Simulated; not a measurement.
# The honeycomb GaP monolayer between two gates

Aim: charge, voltage and capacitance of the honeycomb GaP monolayer in a field-effect set-up.

Main program and level: unnamed code; plane-wave DFT, PBE-D3(BJ), built-in PAW.

## (1) The structure

The cell holds 2 atoms: 1 P and 1 Ga. Its edges and angles: a = 3.900 Å, b = 3.900 Å, c = 31.800 Å, α = 90.0°, β = 90.0°, γ = 120.0°. Vacuum lies along c.

## (2) Relaxation

The starting cell is a guess, so the in-plane lattice and the atoms are relaxed first, with the slab cut off from its images along the normal.

input.yaml reads:

```yaml
crystal:
  lattice:
    - [3.9, 0.0, 0.0]
    - [-1.95, 3.3774990748, 0.0]
    - [0.0, 0.0, 31.7999999994]
  atoms:
    - { symbol: P, position: [0.6666666667, 0.3333333333, 0.4937106918] }
    - { symbol: Ga, position: [0.3333333333, 0.6666666667, 0.5062893082] }
  periodic: [true, true, false]
kpoints:
  mp_grid: { grid: [12, 12, 1] }
hamiltonian:
  xc: pbe
  dispersion: d3bj
scf:
  occupations: { method: fermi_dirac, width: 0.05 }
  convergence: { dr2_threshold: 1.0e-09 }
relax:
  f_tol: 0.004
  max_steps: 90
  cell: {}
output:
  write_potential: true
  write_density: true
  volumetric_format: npy
```

Run with:

```console
dft run input.yaml --threads 4 --pin off --max-ram 16384MiB --backend cpu --events-out ev --progress --plain --runs-dir out
```

Numbers of over 12 decimals in the logs are rounded to 6 here.

Log:

```text
Warning: relax.cell: scf.convergence.dr2_threshold = 1e-9 eV is looser than the 1.8491124255e-10 eV advised for a relaxation that steers and ends on the stress (1e-10 eV for each atom of the cell: 2, times the square of relax.cell.stress_2d_tol = 0.05 N/m over 10.4 Å (the atoms' height at the walk's start and 5 Å past either face), 4.808e-2 GPa, over a crystal's default 0.05). What an SCF threshold leaves in a stress goes as its square root, and in the free energy as the threshold itself, and one threshold admits the most on a small cell: [figures from the program's tests cut] Set scf.convergence.dr2_threshold to 1.8491124255e-10 eV or tighter. [rest of the remark cut]
Engine: dft, aarch64-unknown-linux-gnu
Pseudopotentials: kind: paw
Pseudopotential: P, paw, valence charge 5, recommended cutoff 420 eV (normal), P.paw
Pseudopotential: Ga, paw, valence charge 13, recommended cutoff 420 eV (normal), Ga.paw
Functional definition: PBE
  parameter kappa = 0.804
  parameter beta = 0.066725
  exchange = pbe_x(kappa = kappa, mu = beta*pi^2/3)
  correlation = pbe_c(beta = beta)
Crystal: 2 atoms, lattice volume = 418.877 Å³
Basis set: ecut = 420 eV, 8267 PW (Γ), exchange–correlation on 54×54×432 points (8 copies of the dense FFT grid, shifted against one another)
Bands: 13, of which v1, the nominal top of the filled ones, is band 9 counted from 1 (8 counted from 0)
Symmetry: 6 space group operations
Space group: P3m1 (ITA 156), of the structure as read, at distance tolerance 7.5e-5 Å
k-points: 19 of 144 (time reversal used)
Non-local potential: P, projectors of the file, l = 0: 2, l = 1: 2, l = 2: 2
Non-local potential: Ga, projectors of the file, l = 0: 2, l = 1: 2, l = 2: 3, l = 3: 1
PAW form: soft (Blöchl's): semilocal exchange-correlation on the pseudo side does not see the compensation charge
PAW one-centre angular grid: P, 110 points (default); XC on 64 Gauss nodes
PAW one-centre angular grid: Ga, 590 points (default); XC on 64 Gauss nodes
Initial density: superposition of atomic densities (neutral atoms: chi_scale 0, normalization atom), corrected by the library's trained network
Initial wavefunctions: pseudopotential atomic-orbital guess
Functional: x = pbe(κ = 0.804, μ = 0.219515), c = pbe(β = 0.066725)
SCF iter   1: F=—  HF=-4538.945216 eV  |F-HF|=—  |Δ(HF+E_count)|=         —  Δρ=1.20e-3  dr2=9.61e-3  ethr=1.77e-3  ⟨swp⟩=10.8  Hψ=2237  notcnv=0
preconditioner: auto → none  [insulator: Δε(μ)=1.603 eV  Ē_g=14.627 eV  σ=0.050 eV  W_gap=1.00  n_scr=16 (ndim 8)  ℏωp=7.7 eV  f_vac=0.839  D(μ)=0.00/eV (n_scr^D=0)  ε∞_Penn≈1.3]
SCF iter   2: F=—  HF=-4538.945193 eV  |F-HF|=—  |Δ(HF+E_count)|=   2.25e-5  Δρ=5.46e-4  dr2=3.69e-3  ethr=5.34e-5  ⟨swp⟩=3.7  Hψ=739  notcnv=0
SCF iter   3: F=—  HF=-4538.945373 eV  |F-HF|=—  |Δ(HF+E_count)|=   1.80e-4  Δρ=3.27e-4  dr2=2.28e-3  ethr=2.05e-5  ⟨swp⟩=3.8  Hψ=567  notcnv=0
SCF iter   4: F=—  HF=-4538.945228 eV  |F-HF|=—  |Δ(HF+E_count)|=   1.45e-4  Δρ=1.20e-4  dr2=9.10e-5  ethr=1.27e-5  ⟨swp⟩=2.4  Hψ=383  notcnv=0
SCF iter   5: F=—  HF=-4538.945316 eV  |F-HF|=—  |Δ(HF+E_count)|=   8.79e-5  Δρ=5.08e-5  dr2=1.01e-5  ethr=5.06e-7  ⟨swp⟩=3.4  Hψ=604  notcnv=0
SCF iter   6: F=—  HF=-4538.945338 eV  |F-HF|=—  |Δ(HF+E_count)|=   2.23e-5  Δρ=1.13e-5  dr2=3.50e-7  ethr=5.61e-8  ⟨swp⟩=3.3  Hψ=502  notcnv=0
SCF iter   7: F=—  HF=-4538.945359 eV  |F-HF|=—  |Δ(HF+E_count)|=   2.07e-5  Δρ=2.97e-6  dr2=2.33e-8  ethr=1.94e-9  ⟨swp⟩=2.9  Hψ=547  notcnv=0
SCF iter   8: F=—  HF=-4538.945359 eV  |F-HF|=—  |Δ(HF+E_count)|=   1.10e-7  Δρ=9.80e-7  dr2=3.49e-9  ethr=1.29e-10  ⟨swp⟩=2.8  Hψ=514  notcnv=0
SCF iter   9: F=-4538.945359 eV  HF=-4538.945359 eV  |F-HF|=9.67e-10  |Δ(HF+E_count)|=   5.82e-9  Δρ=1.72e-7  dr2=1.19e-10  ethr=5.56e-12  ⟨swp⟩=11.1  Hψ=1715  notcnv=0
SCF 1 converged in 9 iterations: F = -4538.945359 eV  dr2 = 1.19e-10
  greatest PAW one-centre occupation: 0.995 electrons in one spin orbital (limit 2), on the Ga atom at site 1 (counted from 0), in its partial waves of l = 2
relax step   1: F+E_penalty+E_count = -4538.94535932 eV  Δ(F+E_penalty+E_count) = +0.000e0 eV  max|allowed force component| = 3.139e-2 eV/Å  Δτ_max = 0.0000 Å  P = -0.473 N/m  Ω = 418.877 Å³  fix = [c, alpha, beta]  reactions: c +0.000 N/m  (9 SCF iters, accepted)
Crystal: 2 atoms, lattice volume = 416.777 Å³
Basis set: ecut = 420 eV, 8207 PW (Γ), exchange–correlation on 54×54×432 points (8 copies of the dense FFT grid, shifted against one another)
Initial density: handed on by an earlier stage of this run
Initial wavefunctions: those handed on with the density
iter 1 solved again at ethr=7.02e-7 eV; its pass at ethr=3.10e-3 eV (dr2=1.26e-4 eV) is discarded
SCF iter   1: F=—  HF=-4538.946881 eV  |F-HF|=—  |Δ(HF+E_count)|=         —  Δρ=1.37e-4  dr2=1.52e-4  ethr=7.02e-7  ⟨swp⟩=3.5  Hψ=1947  notcnv=0
preconditioner: auto → none  [insulator: Δε(μ)=1.706 eV  Ē_g=14.651 eV  σ=0.050 eV  W_gap=1.00  n_scr=16 (ndim 8)  ℏωp=7.7 eV  f_vac=0.837  D(μ)=0.00/eV (n_scr^D=0)  ε∞_Penn≈1.3]
SCF iter   2: F=—  HF=-4538.946836 eV  |F-HF|=—  |Δ(HF+E_count)|=   4.42e-5  Δρ=6.17e-5  dr2=4.38e-5  ethr=7.02e-7  ⟨swp⟩=3.1  Hψ=442  notcnv=0
SCF iter   3: F=—  HF=-4538.946839 eV  |F-HF|=—  |Δ(HF+E_count)|=   2.39e-6  Δρ=3.40e-5  dr2=2.63e-5  ethr=2.43e-7  ⟨swp⟩=2.8  Hψ=373  notcnv=0
SCF iter   4: F=—  HF=-4538.946835 eV  |F-HF|=—  |Δ(HF+E_count)|=   3.62e-6  Δρ=1.36e-5  dr2=7.11e-7  ethr=1.46e-7  ⟨swp⟩=2.0  Hψ=303  notcnv=0
SCF iter   5: F=—  HF=-4538.946854 eV  |F-HF|=—  |Δ(HF+E_count)|=   1.85e-5  Δρ=3.69e-6  dr2=4.92e-8  ethr=3.95e-9  ⟨swp⟩=3.1  Hψ=495  notcnv=0
SCF iter   6: F=—  HF=-4538.946854 eV  |F-HF|=—  |Δ(HF+E_count)|=   1.53e-8  Δρ=1.14e-6  dr2=4.40e-9  ethr=2.74e-10  ⟨swp⟩=2.6  Hψ=465  notcnv=0
SCF iter   7: F=-4538.946854 eV  HF=-4538.946854 eV  |F-HF|=2.30e-10  |Δ(HF+E_count)|=   3.87e-9  Δρ=2.25e-7  dr2=1.91e-10  ethr=5.56e-12  ⟨swp⟩=11.2  Hψ=1778  notcnv=0
SCF 2 converged in 7 iterations: F = -4538.946854 eV  dr2 = 1.91e-10
relax step   2: F+E_penalty+E_count = -4538.94685377 eV  Δ(F+E_penalty+E_count) = -1.494e-3 eV  max|allowed force component| = 2.073e-2 eV/Å  Δτ_max = 0.0006 Å  P = -0.242 N/m  Ω = 416.777 Å³  energy of the carried Pulay correction = +4.905e-5 eV  fix = [c, alpha, beta]  reactions: c -0.000 N/m  (7 SCF iters, accepted)
Crystal: 2 atoms, lattice volume = 414.686 Å³
Basis set: ecut = 420 eV, 8159 PW (Γ), exchange–correlation on 54×54×432 points (8 copies of the dense FFT grid, shifted against one another)
iter 1 solved again at ethr=7.01e-7 eV; its pass at ethr=3.10e-3 eV (dr2=1.26e-4 eV) is discarded
SCF iter   1: F=—  HF=-4538.947440 eV  |F-HF|=—  |Δ(HF+E_count)|=         —  Δρ=1.42e-4  dr2=1.52e-4  ethr=7.01e-7  ⟨swp⟩=3.7  Hψ=1978  notcnv=0
preconditioner: auto → none  [insulator: Δε(μ)=1.765 eV  Ē_g=14.669 eV  σ=0.050 eV  W_gap=1.00  n_scr=16 (ndim 8)  ℏωp=7.7 eV  f_vac=0.838  D(μ)=0.00/eV (n_scr^D=0)  ε∞_Penn≈1.3]
SCF iter   2: F=—  HF=-4538.947393 eV  |F-HF|=—  |Δ(HF+E_count)|=   4.68e-5  Δρ=5.77e-5  dr2=3.03e-5  ethr=7.01e-7  ⟨swp⟩=2.9  Hψ=433  notcnv=0
SCF iter   3: F=—  HF=-4538.947398 eV  |F-HF|=—  |Δ(HF+E_count)|=   5.70e-6  Δρ=3.19e-5  dr2=2.18e-5  ethr=1.68e-7  ⟨swp⟩=2.7  Hψ=377  notcnv=0
SCF iter   4: F=—  HF=-4538.947394 eV  |F-HF|=—  |Δ(HF+E_count)|=   4.87e-6  Δρ=1.43e-5  dr2=9.03e-7  ethr=1.21e-7  ⟨swp⟩=2.1  Hψ=302  notcnv=0
SCF iter   5: F=—  HF=-4538.947414 eV  |F-HF|=—  |Δ(HF+E_count)|=   2.03e-5  Δρ=3.84e-6  dr2=4.49e-8  ethr=5.02e-9  ⟨swp⟩=2.8  Hψ=466  notcnv=0
SCF iter   6: F=—  HF=-4538.947414 eV  |F-HF|=—  |Δ(HF+E_count)|=   2.36e-8  Δρ=1.01e-6  dr2=3.43e-9  ethr=2.49e-10  ⟨swp⟩=2.7  Hψ=467  notcnv=0
SCF iter   7: F=-4538.947414 eV  HF=-4538.947414 eV  |F-HF|=2.52e-10  |Δ(HF+E_count)|=   3.29e-9  Δρ=2.56e-7  dr2=2.22e-10  ethr=5.56e-12  ⟨swp⟩=11.1  Hψ=1735  notcnv=0
SCF 3 converged in 7 iterations: F = -4538.947414 eV  dr2 = 2.22e-10
relax step   3: F+E_penalty+E_count = -4538.94741396 eV  Δ(F+E_penalty+E_count) = -5.602e-4 eV  max|allowed force component| = 5.323e-3 eV/Å  Δτ_max = 0.0009 Å  P = +0.005 N/m  Ω = 414.686 Å³  energy of the carried Pulay correction = +9.814e-5 eV  fix = [c, alpha, beta]  reactions: c +0.000 N/m  (7 SCF iters, accepted)
[...]
relax step   4: F+E_penalty+E_count = -4538.94741995 eV  Δ(F+E_penalty+E_count) = -5.989e-6 eV  max|allowed force component| = 3.450e-3 eV/Å  Δτ_max = 0.0008 Å  P = +0.001 N/m  Ω = 414.762 Å³  energy of the carried Pulay correction = +9.635e-5 eV  fix = [c, alpha, beta]  reactions: c +0.000 N/m  (6 SCF iters, accepted)
Initial wavefunctions: pseudopotential atomic-orbital guess (no wavefunctions were taken with the density)
iter 1 solved again at ethr=7.58e-7 eV; its pass at ethr=3.10e-3 eV (dr2=1.36e-4 eV) is discarded
SCF iter   1: F=—  HF=-4538.947296 eV  |F-HF|=—  |Δ(HF+E_count)|=         —  Δρ=4.02e-6  dr2=1.89e-8  ethr=7.58e-7  ⟨swp⟩=4.1  Hψ=3135  notcnv=0
eigensolver tolerance schedule: the retry pair's looser diagonalisation over-reported the residual by 7229.00 of it (diagonalisation noise at an unbounded share of the residual, at the tolerance the schedule requests for it); recorded, not acted on — ethr = c·dr2/N_el stays at c = 1.0e-1
preconditioner: auto → none  [insulator: Δε(μ)=1.763 eV  Ē_g=14.667 eV  σ=0.050 eV  W_gap=1.00  n_scr=16 (ndim 8)  ℏωp=7.7 eV  f_vac=0.838  D(μ)=0.00/eV (n_scr^D=0)  ε∞_Penn≈1.3]
SCF iter   2: F=—  HF=-4538.947325 eV  |F-HF|=—  |Δ(HF+E_count)|=   2.91e-5  Δρ=2.58e-6  dr2=1.00e-8  ethr=1.05e-10  ⟨swp⟩=4.9  Hψ=783  notcnv=0
SCF iter   3: F=—  HF=-4538.947325 eV  |F-HF|=—  |Δ(HF+E_count)|=   9.84e-9  Δρ=7.18e-7  dr2=1.07e-8  ethr=5.57e-11  ⟨swp⟩=3.1  Hψ=458  notcnv=0
SCF iter   4: F=—  HF=-4538.947325 eV  |F-HF|=—  |Δ(HF+E_count)|=   1.23e-9  Δρ=4.18e-7  dr2=3.62e-9  ethr=5.57e-11  ⟨swp⟩=3.2  Hψ=449  notcnv=0
SCF iter   5: F=-4538.947325 eV  HF=-4538.947325 eV  |F-HF|=1.10e-10  |Δ(HF+E_count)|=  5.76e-10  Δρ=1.46e-7  dr2=1.79e-10  ethr=5.56e-12  ⟨swp⟩=13.9  Hψ=2471  notcnv=0
SCF 5 converged in 5 iterations: F = -4538.947325 eV  dr2 = 1.79e-10
relax step   5: F+E_penalty+E_count = -4538.94732519 eV  Δ(F+E_penalty+E_count) = +9.476e-5 eV  max|allowed force component| = 3.438e-3 eV/Å  Δτ_max = 0.0000 Å  P = +0.001 N/m  Ω = 414.762 Å³  fix = [c, alpha, beta]  reactions: c +0.000 N/m  stress off target by 9.80e-4 N/m on what of the cell is left free  SCF on the basis re-selected at this cell (its energy is not comparable with the rows above)  (5 SCF iters)
basis re-selected at this cell: Δ(F+E_penalty+E_count) = +9.476e-5 eV, ΔP = -0.000 N/m vs the last step (what re-selecting the basis moved, of the pressure what is left beyond the Pulay correction that the steps carried, after the strain that the cell walked since its last selection, with what the two solves' SCF thresholds leave and, on support functions, any second-order correction that the steps lacked; it is no m [...]
SCF converged after 5 iterations
Free energy (F): -4538.947325 eV
Harris-Foulkes:  -4538.947325 eV  (|F-HF|=1.10e-10)
Internal energy: -4538.947325 eV  (E = F + TS)
E sigma→0 (E₀):  -4538.947325 eV
Fermi energy:    -4.429666 eV
--- Per-component energies (eV) ---
  E_band       = -275.011079
  E_kinetic    = 184.167664
  E_local      = -18638.487052  (includes V_loc(G=0)·N_el)
  E_nonlocal   = 457.978303
  E_hartree    = 9127.733067
  E_xc         = -129.553475
  E_vxc        = -117.194538  (∫ρ·V_xc dr)
  E_paw        = -2557.159206  (= ΣΔE_a)
  E_vpaw       = -416.941793  (= ΣTr[D̂ρ^β])
  E_aug_tail   = -0.000112  (compensation charges beyond the density's cutoff)
  E_ewald      = 7016.631825
  E_disp       = -0.258339  (pairwise vdW)
  E_smearing   = -0.000000  (= −TS)
  E_closure    = 0.000000  (closes the sum)
  Σ components = -4538.947325   (vs F -4538.947325, Δ=0.00e0)
--- Forces (eV/Å), atoms counted from 1 ---
  atom   1  P      0.00000000    -0.00000000     0.00343523
  atom   2  Ga    -0.00000000     0.00000000    -0.00344031
  max |Σ_I F_I| component: 5.09e-6 eV/Å
--- 2D stress c σ (N/m, compression-positive) ---
        0.000980      -0.000000      -0.000000
       -0.000000       0.000980       0.000000
       -0.000000       0.000000       0.000000
  P = ½ c Tr σ = 0.0010 N/m
--- Band table (eV; the first three rows and the last of 19) ---
  k-point 0: bands = [... 5 lower, -16.3621, -7.6381, -5.7666, -5.7666, -3.5748, -1.5607, -0.4575, -0.4575]
  k-point 1: bands = [... 5 lower, -16.2904, -7.6054, -6.4449, -5.9068, -3.0030, -1.4729, -0.5171, -0.1945]
  k-point 2: bands = [... 5 lower, -16.0781, -7.9881, -7.1006, -6.2417, -2.4543, -1.3699, -0.1900, 0.0930]
  k-point 18: bands = [... 5 lower, -14.2926, -11.5221, -8.9340, -5.3375, -3.1534, 0.4045, 0.9199, 2.3651]
  the weakly bound empty levels are not read free of the cell's end (no_gap_told)
--- Relaxed structure (4 steps of the walk, 4 accepted, 1 SCFs on fresh bases) ---
  F+E_penalty+E_count = -4538.94732519 eV   max|allowed force component| = 3.438e-3 eV/Å   (the final SCF, on the basis selected at the relaxed cell)
  cell:  # Å, volume = 414.7620 Å³
    - [3.880794, 0.0, 0]
    - [-1.940397, 3.360866, 0]
    - [0, 0, 31.7999999994]
  atoms:
    - { symbol: P, position: [0.666667, 0.333333, 0.493746] }
    - { symbol: Ga, position: [0.333333, 0.666667, 0.506254] }
```

Wall time 13 s (4 threads of Arm Neoverse V1, shared host); peak memory 0.65 GiB.

The steps of the relaxation:

```tsv
step	energy less that of the first step (eV)	largest force component (eV/Å)	volume (Å³)
1	0.0000	0.0314	418.88
2	-0.0015	0.0207	416.78
3	-0.0021	0.0053	414.69
4	-0.0021	0.0034	414.76
5*	-0.0020	0.0034	414.76
```

Relaxation steps marked * repeat the geometry before them on a plane-wave basis chosen anew for their cell, so energy and pressure can jump there.

The run keeps the 6 symmetry operations that it works with, so distortions that break them were not tested.

```tsv
cell as run	before	after	change
a (Å)	3.900	3.881	-0.5 %
b (Å)	3.900	3.881	-0.5 %
```

Final coordinates:

```
P Ga
1.0
     3.88079    0.00000    0.00000
    -1.94040    3.36087    0.00000
     0.00000    0.00000   31.80000
P Ga
1 1
Direct
  0.66667 0.33333 0.49375
  0.33333 0.66667 0.50625
```

The lattice constant a goes from 3.900 to 3.881 Å.

(Part 1 of 4 ends here.)

[Logs are printed without paths, hosts, clocks, repeated set-up lines and the standing remarks that a program may print on its own settings, such as how far it seeks lower states.]

[Hosts, paths, dates, database ids (printed as entryN), source tags and the programs' standing remarks are cut or masked in the printed files.]

[Maps of the electrostatic potential energy from the program leave out the sawtooth potential of an applied field or a dipole correction, so their vacuum need not be flat; planar profiles and work functions include it.]
